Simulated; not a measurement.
# Quasiparticle gap of MgBrF (1T monolayer (Janus)), part 2 of 2

Wanted: the fundamental gap of MgBrF (1T monolayer (Janus)) with a many-body correction, and what it costs.

LDA, then G0W0 on it, plane waves, PAW. Known limits of the many-body steps: not at the basis limit; coarse mesh for a sheet; no spin-orbit coupling.

So far. Step 2 (Bands along the symmetry lines): The gap is direct, at Γ.

## Step 3: The quasiparticle correction

G0W0 replaces the xc potential by the self-energy, built once from these orbitals. Only a window of levels is corrected, while the sums run over the empty bands that the input names.

This step: G0W0 on LDA, plane waves, PAW.

input.yaml reads:

```yaml
crystal:
  lattice:
    - [3.4137877791, 0.0, 0.0]
    - [-1.7068938896, 2.9564269398, 0.0]
    - [0.0, 0.0, 28.0]
  atoms:
    - { symbol: Mg, position: [0.0, 0.0, 0.5146408325] }
    - { symbol: F, position: [0.3333333333, 0.6666666667, 0.5432973803] }
    - { symbol: Br, position: [0.6666666667, 0.3333333333, 0.4567026197] }
  periodic: [true, true, false]
kpoints:
  mp_grid: { grid: [6, 6, 1] }
hamiltonian:
  xc: lda
scf:
  occupations: { method: fixed }
  convergence: { dr2_threshold: 1.0e-10 }
gw:
  n_empty_bands: 375
  ecut_chi: 70.0
  qp_bands: [v2, c2]
  qp_kpoints: band_edges
  screening: { model: contour_deformation }
```

Started as:

```
$ dft run input.yaml --threads 4 --pin off --max-ram 13824MiB --backend cpu --events-out ev --progress --plain --runs-dir out
```

Numbers of over 12 decimals in the logs are rounded to 6 here.

The program printed:

```text
[...]
Crystal: 3 atoms, lattice volume = 282.593 Å³
Basis set: ecut = 420 eV, 5517 PW (Γ)
Bands: 16, of which v1, the nominal top of the filled ones, is band 12 counted from 1 (11 counted from 0)
Symmetry: 6 space group operations
[...]
k-points: 7 of 36 (time reversal used)
[...]
SCF iter   1: F=—  HF=-5393.282384 eV  |F-HF|=—  |Δ(HF+E_count)|=         —  Δρ=4.78e-3  dr2=5.69e-2  ethr=1.77e-3  ⟨swp⟩=7.1  Hψ=696  notcnv=0  defer=14
[...]
SCF iter  10: F=-5393.262800 eV  HF=-5393.262800 eV  |F-HF|=5.46e-12  |Δ(HF+E_count)|=  1.82e-12  Δρ=2.31e-8  dr2=1.28e-12  ethr=1.00e-12  ⟨swp⟩=14.9  Hψ=707  notcnv=0
SCF 1 converged in 10 iterations: F = -5393.262800 eV  dr2 = 1.28e-12
[...]
NSCF: frozen V_eff on 7 k-points
G₀W₀ screening: q 1/7
[... further progress lines ...]
SCF converged after 10 iterations
Free energy (F): -5393.262800 eV
[...]
Internal energy: -5393.262800 eV  (E = F + TS)
E sigma→0 (E₀):  -5393.262800 eV
Fermi energy:    -5.732340 eV
[...]
--- Band table (eV; the first three rows and the last of 7) ---
  k-point 0: bands = [... 8 lower, -10.9397, -8.6637, -5.7323, -5.7323, -3.2174, -0.7779, -0.1303, 0.4073]
  k-point 1: bands = [... 8 lower, -10.9925, -8.4123, -7.1387, -6.0262, -2.5925, -0.2905, 0.3597, 0.8799]
  k-point 2: bands = [... 8 lower, -11.0068, -9.0086, -7.9741, -6.5309, -1.1730, 0.7184 (0.7179°), 1.0900, 1.4842]
  k-point 6: bands = [... 8 lower, -10.9360, -9.1460, -8.6032, -7.6205, 0.6557, 1.5370, 1.8099, 2.2826]
  ° read free of the cell's end (the report's vacuum.weakly_bound_levels)
--- G₀W₀: contour deformation, 6 samples at zero and on the imaginary axis and 2 off it, 36 q-points, 375 empty bands' worth ---
  eigenvalues of the whole cell's RPA ε∞ on this k-mesh (on a slab, of 1 + 4πα/V) = 1.1146, 1.4062, 1.4062; static W/v taken at q = 0 is 0.804585
  gw.qp_kpoints: band_edges: 5 of 7 stored k-points solved, in 1 pass; an edge of the gap read off the rows below is read off those points alone
    valence top: of the k-points left out ik 4 came nearest to being solved in a further pass, in band 12 (counted from 1, as in the quasiparticle table): it holds the edge there only if its correction is more favourable than any solved in that band by at least 1.054 eV; those differ by 0.192 eV
    conduction bottom: of the k-points left out ik 4 came nearest to being solved in a further pass, in band 14 (counted from 1, as in the quasiparticle table): it holds the edge there only if its correction is more favourable than any solved in that band by at least 2.559 eV; those differ by 1.470 eV
    ik  band        ε_KS         Σx   Σc(E_QP)       V_xc       Z   E_QP_lin       E_QP  E_QP is
     0    11     -5.7323   -20.6420     1.7443   -17.4497  0.8258    -7.2042    -7.1803  root
     0    12     -5.7323   -20.6420     1.7443   -17.4497  0.8258    -7.2042    -7.1803  root
     0    13     -3.2174    -5.2326    -2.4043    -9.2778  0.8819    -1.5510    -1.5766  root
     0    14     -0.7779    -0.9543    -0.6842    -1.9757  0.9567    -0.4405    -0.4408  root
     1    11     -7.1387   -19.7515     1.9778   -16.2062  0.8154    -8.7423    -8.7062  root
     1    12     -6.0262   -20.4592     1.8017   -17.1725  0.8238    -7.5376    -7.5113  root
     1    13     -2.5925    -5.4862    -2.3753    -9.5447  0.8795    -0.8791    -0.9095  root
     1    14     -0.2905    -0.9618    -0.7011    -2.0124  0.9551     0.0591     0.0590  root
     2    11     -7.9741   -20.5987     2.3264   -16.5364  0.8128    -9.7578    -9.7099  root
     2    12     -6.5309   -20.2475     1.9220   -16.7794  0.8200    -8.1088    -8.0770  root
     2    13     -1.1730    -5.7634    -2.5341   -10.1188  0.8724     0.6904     0.6483  root
     2    14      0.7184    -5.4686    -2.8546    -9.9794  0.8650     2.4057     2.3746  root
     3    11     -7.7497   -20.1685     2.1497   -16.3163  0.8151    -9.4964    -9.4523  root
     3    12     -6.7526   -20.1832     1.9790   -16.6331  0.8183    -8.3577    -8.3237  root
     3    13     -0.3865    -6.4473    -3.0514   -11.4371  0.8588     1.6010     1.5519  root
     3    14      0.7342    -6.3900    -3.1082   -11.3051  0.8559     2.5807     2.5411  root
     5    11     -7.7477   -20.2565     2.1693   -16.3874  0.8148    -9.4916    -9.4475  root
     5    12     -7.5464   -19.8325     2.1770   -16.0153  0.8111    -9.2325    -9.1866  root
     5    13     -0.1599    -6.5765    -2.8527   -11.4080  0.8605     1.8753     1.8188  root
     5    14      0.9674    -5.4030    -2.8176   -10.0016  0.8610     2.7884     2.7485  root
```

Elapsed: 2.2 min, on 4 threads of Arm Neoverse V1, shared host; peak memory 3.1 GiB.

This step gave:

```
bands summed                                 : 387
plane waves in the screening matrix          : 381
q-points in the mesh                         : 36
G0W0 gap on the mesh                         : 5.604 eV
k of the valence top                         : 0, 0, 0
k of the conduction bottom                   : 0, 0, 0
starting gap on the mesh                     : 2.515 eV
Z at the valence top                         : 0.8258
Z at the conduction bottom                   : 0.8819
least direct G0W0 gap on the computed points : 5.604 eV
```

The gap on the mesh goes from 2.51 eV to 5.60 eV, a correction of +3.09 eV. Between the two edge states, bare exchange in place of the xc potential would open the gap by 7.24 eV, and correlation takes back 4.15 eV.

Limits: finite bands, cutoff and mesh; coarse mesh for a sheet; no spin-orbit coupling. v1 is the top filled band, c1 the lowest empty one. The levels before and after the correction (eV, zero at the valence-band top of each column):

|  | conduction bottom | valence top |
| --- | --- | --- |
| Kohn-Sham | 2.51 | 0.00 |
| G0W0 | 5.60 | 0.00 |

|  | level | occupation | energy (eV) |
| --- | --- | --- | --- |
| Kohn-Sham | Γ v2-v1 | 2 | 0.000 |
| Kohn-Sham | Γ c1 | 0 | 2.515 |
| Kohn-Sham | Γ c2 | 0 | 4.954 |
| G0W0 | Γ v2-v1 | 2 | 0.000 |
| G0W0 | Γ c1 | 0 | 5.604 |
| G0W0 | Γ c2 | 0 | 6.739 |

How the two edges are built up, in eV (the quasiparticle level is the starting level plus Σx plus Σc less Vxc):

| run | edge | start | Σx | Σc | Vxc | Z | QP |
| --- | --- | --- | --- | --- | --- | --- | --- |
| G0W0 | valence top | -5.73 | -20.64 | 1.74 | -17.45 | 0.83 | -7.18 |
| G0W0 | conduction bottom | -3.22 | -5.23 | -2.40 | -9.28 | 0.88 | -1.58 |

## Step 4: Spin-orbit coupling

The many-body steps leave out spin-orbit coupling, so its effect is taken from a two-component run, with twice the bands.

This step: DFT, LDA with spin-orbit coupling, plane waves, PAW.

input.yaml, the sections that differ from step 3:

```yaml
kpoints:
  mp_grid: { grid: [9, 9, 1] }
  band_path:
    path:
      - [0, 0, 0]
      - [0.5, 0, 0]
      - [0.3333333333333, 0.3333333333333, 0]
      - [0, 0, 0]
    npoints: 10
scf:
  occupations: { method: fixed }
  n_extra_bands: 10
magnetization:
  noncollinear: true
  spin_orbit: true
output:
  eigenvalues: true
  write_density: true
  write_potential: true
  elf: true
  volumetric_format: npy
# crystal, hamiltonian: as in step 3
# gw: removed
```

The program printed:

```text
[...]
non-collinear run that drives no moment, with spin-orbit: no starting moment large enough to seed its density (crystal.atoms[].spin), no starting occupations that ask for one, no magnetisation constraint and no magnetic field, so the semilocal B_xc is pinned to zero
Crystal: 3 atoms, lattice volume = 282.593 Å³
Basis set: ecut = 420 eV, 5517 PW (Γ)
Bands: 34, of which v1, the nominal top of the filled ones, is band 24 counted from 1 (23 counted from 0)
Symmetry: 6 space group operations + 6 with time reversal
[...]
k-points: 12 of 81 (time reversal used)
Projection manifold: j_resolved (fully-relativistic pseudo-atomic orbitals)
[...]
SCF iter   1: F=—  HF=-5394.540890 eV  |F-HF|=—  |Δ(HF+E_count)|=         —  Δρ=2.91e-2  dr2=2.63e0  dr2_m=0.00e0 (ungated)  ethr=3.10e-3  |M|=0.00e0 ∫|m|=0.00e0 μB  |m|>n=0.0e0 m-floor=0.0e0 τ_xc=0.0e0  β_m=0.30  ⟨swp⟩=11.5  Hψ=2316  notcnv=0  defer=79
[...]
SCF iter   9: F=-5393.650124 eV  HF=-5393.650124 eV  |F-HF|=2.99e-8  |Δ(HF+E_count)|=   8.27e-8  Δρ=4.86e-6  dr2=3.40e-8  dr2_m=0.00e0 (ungated)  ethr=4.17e-10  |M|=0.00e0 ∫|m|=0.00e0 μB  |m|>n=0.0e0 m-floor=0.0e0 τ_xc=0.0e0  ⟨swp⟩=26.9  Hψ=3600  notcnv=0
SCF 1 converged in 9 iterations: F = -5393.650124 eV  dr2 = 3.40e-8
[...]
SCF converged after 9 iterations
Magnetization: |M| = 0.0000 μB,  M = (+0.0000, +0.0000, +0.0000) μB
Absolute magnetization: 0.0000 μB (∫|m|)
  site 0: m = (+0.0000, +0.0000, +0.0000) μB, |m| = 0.0000 μB  (R = 0.88 Å)
  site 1: m = (+0.0000, +0.0000, +0.0000) μB, |m| = 0.0000 μB  (R = 0.88 Å)
  site 2: m = (+0.0000, +0.0000, +0.0000) μB, |m| = 0.0000 μB  (R = 1.05 Å)
Free energy (F): -5393.650124 eV
[...]
Internal energy: -5393.650124 eV  (E = F + TS)
E sigma→0 (E₀):  -5393.650124 eV
Fermi energy:    -5.536095 eV
[...]
--- Band table (eV; the first three rows and the last of 12) ---
  k-point 0: bands = [... 20 lower, -5.9367, -5.9367, -5.5361, -5.5361, -3.2145, -3.2145, -0.7760 (-0.8462°?), -0.7760 (-0.8462°?), ... 6 higher]
  k-point 1: bands = [... 20 lower, -6.5341, -6.4908, -5.8303, -5.8213, -2.9325, -2.9067, -0.5567 (-0.6304°?), -0.5542 (-0.6291°?), ... 6 higher]
  k-point 2: bands = [... 20 lower, -7.8405, -7.8047, -6.1900, -6.1846, -2.1857, -2.1581, 0.0746 (0.0051°?), 0.0784 (0.0070°?), ... 6 higher]
  k-point 11: bands = [... 20 lower, -8.7602, -8.4896, -7.6065, -7.5975, 0.6443, 0.6647, 1.5319, 1.5404, ... 6 higher]
  ° read free of the cell's end (the report's vacuum.weakly_bound_levels)
[...]
```

Elapsed: 21 s, on 4 threads; peak memory 1.1 GiB.

This step gave:

```
filled bands                    : 24
gap                             : 2.322 eV
valence top at                  : Γ
conduction bottom at            : Γ
least direct gap                : 2.322 eV
cell height                     : 28.00 Å
thickness between outer atoms   : 2.425 Å
ionisation potential (top face) : 4.728 eV
electron affinity (top face)    : 2.406 eV
```

The gap stands −0.19 eV against LDA.

With spin-orbit coupling the LDA gap goes from 2.515 eV to 2.322 eV, a change of −0.193 eV, read at the same corners and edge points and on the mesh. Added to the G0W0 gap, 5.604 eV, it gives 5.410 eV.

## Step 5: What came out

- LDA gap: 2.51 eV, direct
- G0W0 gap on the mesh: 5.60 eV, from k = Γ to k = Γ
- with the spin-orbit change: 5.41 eV
- GW settings: 6×6×1 mesh, 375 empty bands, screening to 70 eV
- known limits: not at the basis limit; coarse mesh for a sheet

What this shows: G0W0 changes the gap by +3.09 eV, from 2.51 eV to 5.60 eV on the mesh: the valence edge shifts by −1.45 eV and the conduction edge by +1.64 eV on the run's own scale; in a sheet such absolute shifts are far from their band limit. Z is 0.83 and 0.88 at the edges, as usual for well-defined quasiparticles. The GW step took 2.2 min, about 44 times the 3 s of the LDA step. The run is at finite bands, cutoff and mesh; with a second rung (387 bands and 70 eV gave 5.60 eV, 702 bands and 105 eV 5.81 eV), a line in one over the bands estimates the limit at 6.07 eV on this mesh. The mesh in the plane is coarse for a sheet; gap and any exciton binding can still move on denser ones.

[Paths, hosts, dates, memory and timing lines, banners, echoed tables and standing remarks are left out of the program output.]

[Logs are printed without paths, hosts, clocks, repeated set-up lines and the standing remarks that a program may print on its own settings, such as how far it seeks lower states.]

[Runs of the session that timed out or met a known fault of the program may be left out.]

[Cells called generated may have been cut or substituted from an entry of the Crystallography Open Database or the Materials Project.]

[Hosts, paths, dates, database ids (printed as entryN), source tags and the programs' standing remarks are cut or masked in the printed files.]
